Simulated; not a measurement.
# What CaTiO3 (model cell, started as cubic perovskite with Ti in the octahedra) distorts into, part 3 of 3

Which phase does CaTiO3 (model cell, started as cubic perovskite with Ti in the octahedra) fall into along its unstable mode, and how much energy does it gain?

DFT PBEsol, scalar-relativistic, plane waves, PAW; PAW set soft_1.

So far. Step 5 (Energy along the mode, all amplitudes (two of the runs …): The lowest of the steps tried is at 0.45 Å, 49.8 meV/atom below the parent; the bottom of the well need not coincide with a step. Step 7 (The new phase in its own primitive cell): The largest force component left is 0.27 meV/Å and the pressure is 0.000 GPa, within the tolerances set. The cell now holds 11.07 Å³/atom. The relaxed cell has a, b, c = 5.404, 7.570, 5.411 Å (conventional setting).

### 8. Modes of the new phase

A relaxed structure may still be a saddle point, so its zone-centre modes are computed. The response to a homogeneous field gives the Born charges and the dielectric tensor.

The input, input.yaml:

```yaml
crystal:
  lattice:
    - [-2.7021771031, 3.7851562153, 2.7057386274]
    - [2.7021771031, -3.7851562153, 2.7057386274]
    - [2.7021771031, 3.7851562153, -2.7057386274]
  atoms:
    - { symbol: Ca, position: [0.26308494, 0.01308494, 0.25] }
    - { symbol: Ca, position: [0.73691506, 0.98691506, 0.75] }
    - { symbol: Ti, position: [0.5, 0.5, 0.0] }
    - { symbol: Ti, position: [0.0, 0.5, 0.5] }
    - { symbol: O, position: [0.163404798, 0.413404798, 0.75] }
    - { symbol: O, position: [0.836595202, 0.586595202, 0.25] }
    - { symbol: O, position: [0.7028351398, 0.0, 0.2028351398] }
    - { symbol: O, position: [0.2971648602, 0.0, 0.7971648602] }
    - { symbol: O, position: [0.2971648602, 0.5, 0.2971648602] }
    - { symbol: O, position: [0.7028351398, 0.5, 0.7028351398] }
kpoints:
  mp_grid: { grid: [8, 8, 8] }
hamiltonian:
  xc: pbesol
  pseudopotentials: { kind: paw, paw: { folder: soft_1 }, xc_functional: pbe }
scf:
  occupations: { method: fixed }
output:
  eigenvalues: true
phonons:
  method: dfpt
  dielectric: true
  rigid_motions: translations
```

On the command line:

```bash
dft run input.yaml --threads 8 --pin off --max-ram 16384MiB --backend cpu --events-out ev --progress --plain --runs-dir out
```

Numbers of over 12 decimals in the logs are rounded to 6 here.

What it wrote:

```text
[...]
Crystal: 10 atoms, lattice volume = 110.699 Å³
Basis set: ecut = 420 eV, 2117 PW (Γ), exchange–correlation on 72×72×72 points (8 copies of the dense FFT grid, shifted against one another)
Bands: 50, of which v1, the nominal top of the filled ones, is band 40 counted from 1 (39 counted from 0)
Symmetry: 8 space group operations
k-points: 260 of 512 (irreducible under 1 space group operation, time reversal used)
[...]
SCF iter   1: F=—  HF=-11918.551415 eV  |F-HF|=—  |Δ(HF+E_count)|=         —  Δρ=6.25e-2  dr2=4.54e0  ethr=3.10e-3  ⟨swp⟩=5.4  Hψ=43269  notcnv=0  defer=1561
[...]
SCF iter  12: F=-11917.409001 eV  HF=-11917.409001 eV  |F-HF|=1.27e-11  |Δ(HF+E_count)|=  3.46e-11  Δρ=1.60e-7  dr2=2.36e-11  ethr=1.00e-12  ⟨swp⟩=16.1  Hψ=79254  notcnv=0
SCF 1 converged in 12 iterations: F = -11917.409001 eV  dr2 = 2.36e-11
[...]
NSCF: frozen V_eff on 4 k-points
DFPT response loops at Γ: preconditioner auto → Resta (q_TF=auto, 2.585 Å⁻¹)  ε∞=5.2 (no band partly filled); β = 1.00, the filter's whole step (`scf.mixing.beta` (0.50) is not read by the response loops at its default; to damp them type it under 1.00, their step now; it binds the ground state too); Broyden in place of MSR1
── the response to a field inside a basis, on 8×8×8 k-points: an SCF that follows is theirs, and a resumed run solves both again ──
Bands: 41, of which v1, the nominal top of the filled ones, is band 40 counted from 1 (39 counted from 0)
k-points: 94 of 512
[...]
Eigensolver: Dense (94 Hₖ)
SCF iter   1: F=—  HF=-11917.320960 eV  |F-HF|=—  |Δ(HF+E_count)|=         —  Δρ=4.28e-4  dr2=4.82e-5  ethr=1.00e-1
[...]
SCF iter   5: F=-11917.321028 eV  HF=-11917.321028 eV  |F-HF|=1.35e-9  |Δ(HF+E_count)|=   9.44e-8  Δρ=5.74e-6  dr2=3.36e-8  ethr=3.45e-10
SCF 1 converged in 5 iterations: F = -11917.321028 eV  dr2 = 3.36e-8
[...]
SCF converged after 12 iterations
Free energy (F): -11917.409001 eV
[...]
Internal energy: -11917.409001 eV  (E = F + TS)
E sigma→0 (E₀):  -11917.409001 eV
Fermi energy:    9.182715 eV
[...]
--- Band table (eV; the first three rows and the last of 260) ---
  k-point 0: bands = [... 36 lower, 8.8570, 8.9524, 9.0491, 9.1047, 11.4394, 11.5320, 11.6758, 13.2236, ... 6 higher]
  k-point 1: bands = [... 36 lower, 8.7360, 8.8635, 8.9641, 8.9988, 11.6127, 11.7081, 11.7978, 13.3065, ... 6 higher]
  k-point 2: bands = [... 36 lower, 8.6140, 8.7554, 8.8274, 8.8935, 11.9778, 12.1040, 12.1154, 13.3951, ... 6 higher]
  k-point 259: bands = [... 36 lower, 7.7910, 8.5893, 8.7408, 9.1827, 11.5233, 12.8306, 12.8643, 13.2932, ... 6 higher]
--- Phonons (Γ-DFPT): 12 representative perturbations + reference, on 260 of 512 k-points (Σ response iterations 48) ---
  k mesh reduced under 1 symmetry operation, with k and −k counted as one. Each operation leaves every solved perturbation unchanged. A smaller set is not considered because the run solves the response to a homogeneous field
  ASR residual: 5.089e-5 → 0.000e0 eV/Å²; symmetrization residual: 4.944e-6 eV/Å²
  ASR residual per site (eV/Å²): 5.09e-5 5.09e-5 5.07e-5 5.07e-5 2.96e-5 2.96e-5 3.19e-5 3.19e-5 3.19e-5 3.19e-5
  Γ frequencies (cm⁻¹): -46.66 0.00 0.00 0.00 15.78 92.30 100.70 118.98 167.09 192.86 197.00 198.47 222.29 243.40 243.74 260.58 298.68 341.33 422.07 423.95 426.38 436.15 446.43 464.90 506.34 507.78 509.37 512.82 557.01 816.74
  ε∞ (high-frequency dielectric tensor):
        6.270348     0.000000     0.000000
        0.000000     6.332530     0.000000
        0.000000     0.000000     6.260511
  softest optical mode at Γ: -46.66 cm⁻¹; the repairs (sum rule, projections) moved no ω² at Γ by more than (1.79 cm⁻¹)²
  Born effective charges Z* (e; rows j = field, columns β = displacement):
    site 0:
         2.46902    0.00000    0.00000
         0.00000    2.37632    0.00000
         0.00000   -0.00000    2.55283
    site 1:
         2.46902    0.00000    0.00000
         0.00000    2.37632    0.00000
         0.00000   -0.00000    2.55283
    site 2:
         6.95172    0.00000    0.00000
         0.00000    7.09036    0.71995
         0.00000   -1.01534    7.04572
    site 3:
         6.95172    0.00000    0.00000
         0.00000    7.09036   -0.71995
         0.00000    1.01534    7.04572
    site 4:
        -1.82066    0.00000    0.00000
         0.00000   -5.52962    0.00000
         0.00000   -0.00000   -2.15752
    site 5:
        -1.82066    0.00000    0.00000
         0.00000   -5.52962    0.00000
         0.00000   -0.00000   -2.15752
    site 6:
        -3.80004    0.00000   -1.82837
         0.00000   -1.96853    0.00000
        -1.71570   -0.00000   -3.72051
    site 7:
        -3.80004    0.00000   -1.82837
         0.00000   -1.96853    0.00000
        -1.71570   -0.00000   -3.72051
    site 8:
        -3.80004    0.00000    1.82837
         0.00000   -1.96853    0.00000
         1.71570   -0.00000   -3.72051
    site 9:
        -3.80004    0.00000    1.82837
         0.00000   -1.96853    0.00000
         1.71570   -0.00000   -3.72051
  Z* charge neutrality: 3.224e-3 e pre-enforcement
  solved inside a basis spanned on kpoints, on 8×8×8 k-points, its susceptibility summed on 10×10×10: ε∞ is read to err by 2.2e-2, Z* by 2.4e-2 e (field_mesh: kpoints solves on kpoints); Z* is corrected for what the basis lacks
  optical modes at Γ without the LO–TO term, one row a degenerate level:
      ω (cm⁻¹)  modes    IR ((D/Å)²/amu)
        -46.66      1           134.6368
         15.78      1           103.9528
         92.30      1             0.0000
        100.70      1             0.0000
        118.98      1           117.2334
        167.09      1            29.1269
        192.86      1             0.0000
[...]
optical modes at Γ + LO–TO along q̂ = [1.0000, 0.0000, 0.0000]:
      ω (cm⁻¹)  modes    IR ((D/Å)²/amu)
[...]
optical modes at Γ + LO–TO along q̂ = [0.0000, 1.0000, 0.0000]:
      ω (cm⁻¹)  modes    IR ((D/Å)²/amu)
[...]
optical modes at Γ + LO–TO along q̂ = [0.0000, 0.0000, 1.0000]:
      ω (cm⁻¹)  modes    IR ((D/Å)²/amu)
[...]
422.07      1             0.0000
        423.95      1             0.0000
        436.15      1             6.4084
        446.43      1             0.0000
        464.90      1             0.0000
        498.49      1             9.9802
        506.34      1             0.0000
        507.78      1             0.0000
        509.37      1            22.5919
        512.82      1            30.6554
        782.85      1           153.4673
        816.74      1             0.0000
```

Run time: 8.6 min. Hardware: 8 threads of Intel Xeon at 2.70GHz, shared host; peak memory 6 GiB; 56 min of CPU time.

This step gave:

- sum-rule residual before enforcement: 5.09e-5 eV/Å²
- miss of the charge sum rule: 0.003224 e
- estimated error of the dielectric tensor: 0.02210
- estimated error of the Born charges: 0.02417 e
- point group: mmm
- highest optical mode at the zone centre (no LO-TO term): 816.7 cm⁻¹
- lowest optical zone-centre mode: -46.66 cm⁻¹
- mean high-frequency dielectric constant: 6.288
- largest Born charge (third of the trace): 7.029 e
- top of the zone-centre spectrum with the field: 816.7 cm⁻¹

Without the LO-TO term. Patterns of degenerate modes are one choice out of their space. The modes at Γ (shares of kinetic energy by element, %) (negative means imaginary):

```
mode  frequency (cm⁻¹)  symmetry  Ca %  Ti %  O %
   1             -46.7       B2u     1    46   52
   2               0.0  acoustic    29    35   35
   3               0.0  acoustic    29    35   35
   4               0.0  acoustic    29    35   35
   5              15.8       B3u    20    12   68
   6              92.3       B2g    28     0   72
   7             100.7       B1g     0     0  100
   8             119.0       B1u     1    59   40
   9             167.1       B3u    29    48   24
  10             192.9       B2g    70     0   30
  11             197.0       B2u    68    22   10
  12             198.5       B3g   100     0    0
  13             222.3        Ag    86     0   14
  14             243.4       B3u    21     5   74
  15             243.7       B1u    65    10   25
  16             260.6        Au     0     1   99
  17             298.7        Ag    14     0   86
  18             341.3       B1u     4     4   91
  19             422.1        Au     0    99    1
  20             423.9       B2g     2     0   98
  21             426.4       B1u     0    92    8
  22             436.1       B2u     1    96    3
  23             446.4       B3g     0     0  100
  24             464.9        Ag     0     0  100
  25             506.3       B1g     0     0  100
  26             507.8       B3g     0     0  100
  27             509.4       B2u     0     0  100
  28             512.8       B3u     0     0  100
  29             557.0       B1u     0     0  100
  30             816.7       B3g     0     0  100
```

Displacements in mode 1 (-46.7 cm⁻¹), the largest set to 1:
```
Ca1  0.00  0.16  0.00
Ca2  0.00  0.16  0.00
Ti3  0.00  0.84  0.37
Ti4  0.00  0.84 -0.37
O5   0.00 -1.00  0.00
O6   0.00 -1.00  0.00
O7   0.00 -0.96  0.00
O8   0.00 -0.96  0.00
O9   0.00 -0.96  0.00
O10  0.00 -0.96  0.00
```

Displacements in mode 30 (816.7 cm⁻¹), the largest set to 1:
```
Ca1  0.00  0.00  0.00
Ca2  0.00  0.00  0.00
Ti3  0.00  0.00  0.00
Ti4  0.00  0.00  0.00
O5   0.00  1.00  0.00
O6   0.00 -1.00  0.00
O7  -0.79  0.00 -0.74
O8   0.79  0.00  0.74
O9  -0.79  0.00  0.74
O10  0.79  0.00 -0.74
```

Optical modes at the zone centre, without and with the macroscopic field of the longitudinal modes; each column is sorted by frequency, so a row need not hold one and the same mode. Modes with and without the field, by row:

```
rank among optical modes  no field (cm⁻¹)  q along (1, 0, 0) (cm⁻¹)  q along (0, 1, 0) (cm⁻¹)  q along (0, 0, 1) (cm⁻¹)
                       1            -46.7                     -46.7                      15.8                     -46.7
                       2             15.8                      92.3                      92.3                      15.8
                       3             92.3                     100.7                     100.7                      92.3
                       4            100.7                       119                       119                     100.7
                       5              119                     146.1                     167.1                     167.1
                       6            167.1                     192.9                     192.9                     192.9
                       7            192.9                       197                     194.9                       197
                       8              197                     198.5                     198.5                     198.5
                       9            198.5                     222.3                     222.3                     222.3
                      10            222.3                     241.6                     243.4                     230.5
                      11            243.4                     243.7                     243.7                     243.4
                      12            243.7                     260.6                     260.6                     260.6
                      13            260.6                     298.7                     298.7                     298.7
                      14            298.7                     341.3                     341.3                     336.9
                      15            341.3                     422.1                     406.4                     408.5
                      16            422.1                     423.9                     422.1                     422.1
                      17            423.9                     426.4                     423.9                     423.9
                      18            426.4                     435.6                     426.4                     436.1
                      19            436.1                     436.1                     446.4                     446.4
                      20            446.4                     446.4                     464.9                     464.9
                      21            464.9                     464.9                     466.1                     498.5
                      22            506.3                     506.3                     506.3                     506.3
                      23            507.8                     507.8                     507.8                     507.8
                      24            509.4                     509.4                     512.8                     509.4
                      25            512.8                       557                       557                     512.8
                      26              557                     768.3                     755.6                     782.9
                      27            816.7                     816.7                     816.7                     816.7
```

Born charge (rows field, columns displacement) (e), principal values of the symmetric part by kind of site:

```
atom  atoms with these values    low  middle   high   mean
 Ca1                        2   2.38    2.47   2.55   2.47
 Ti3                        2   6.92    6.95   7.22   7.03
  O5                        2  -5.53   -2.16  -1.82  -3.17
  O7                        4  -5.53   -1.99  -1.97  -3.16
```

In full for Ti3:

```
 6.95  0.00  0.00
 0.00  7.09  0.72
 0.00 -1.02  7.05
```

High-frequency dielectric tensor:

```
6.27 0.00 0.00
0.00 6.33 0.00
0.00 0.00 6.26
```

Transverse modes; imaginary modes are left out. Lines of the infrared spectrum (strongest = 100):

```
position (cm⁻¹)  relative intensity
             16                  89
             92                 0.0
            101                 0.0
            119                 100
            167                  25
            193                 0.0
            197                 2.0
            198                 0.0
            222                 0.0
            243                 1.7
            244                  13
            261                 0.0
            299                 0.0
            341                 2.4
            422                 0.0
            424                 0.0
            426                 6.1
            436                 5.5
            446                 0.0
            465                 0.0
            506                 0.0
            508                 0.0
            509                  19
            513                  26
            557                  20
            817                 0.0
```

Before it was imposed, the acoustic sum rule was missed by 5.1e-5 eV/Å² and the charge sum rule by 0.0032 e. Small misses are needed for a sound result but don't prove that mesh and cutoff are converged. The lowest optical mode is imaginary, 46.7i cm⁻¹, so the energy falls along it.

### 9. Summary of results

| Item | Value |
| --- | --- |
| unstable mode of the parent | q = (-0.5, -0.5, -0.5), 208i cm⁻¹ |
| depth at the lowest point sampled | 49.8 meV/atom |
| largest atomic shift at that point | 0.45 Å |
| space group reached (within 0.01 Å) | Imma |
| energy gained over the parent (first relaxation, on the mesh of the frozen mode) | 58.5 meV/atom |
| volume per atom, phase reached | 11.1 Å³ |
| gap on the k-mesh, phase reached | 2.26 eV |
| lowest optical zone-centre mode, phase reached | -46.7 cm⁻¹ |
| highest optical mode at the zone centre (no LO-TO term), phase reached | 817 cm⁻¹ |

In words: Along this mode the structure falls into Imma, 58.5 meV/atom below the parent. At the parent's cell the well is 49.80 meV/atom deep on the steps tried, with its lowest point at a shift of 0.45 Å. Relaxing atoms and cell changes the gain by +8.67 meV/atom against the lowest step (energies at zero smearing). The new phase still has an imaginary mode at the zone centre of its cell, so it is a saddle point on the way to a lower structure. Of the 4 patterns followed to their end from this parent, this one reaches the lowest energy. Each path keeps the symmetry of its pattern, so a lower phase may lie along a pattern not tried. The PAW files were made for PBE and serve the other functionals too. The starting cell was built on a prototype and not taken from a measurement, so the phase need not exist.

[Logs are printed without paths, hosts, clocks, repeated set-up lines and the standing remarks that a program may print on its own settings, such as how far it seeks lower states.]

[Hosts, paths, dates, database ids (printed as entryN), source tags and the programs' standing remarks are cut or masked in the printed files.]
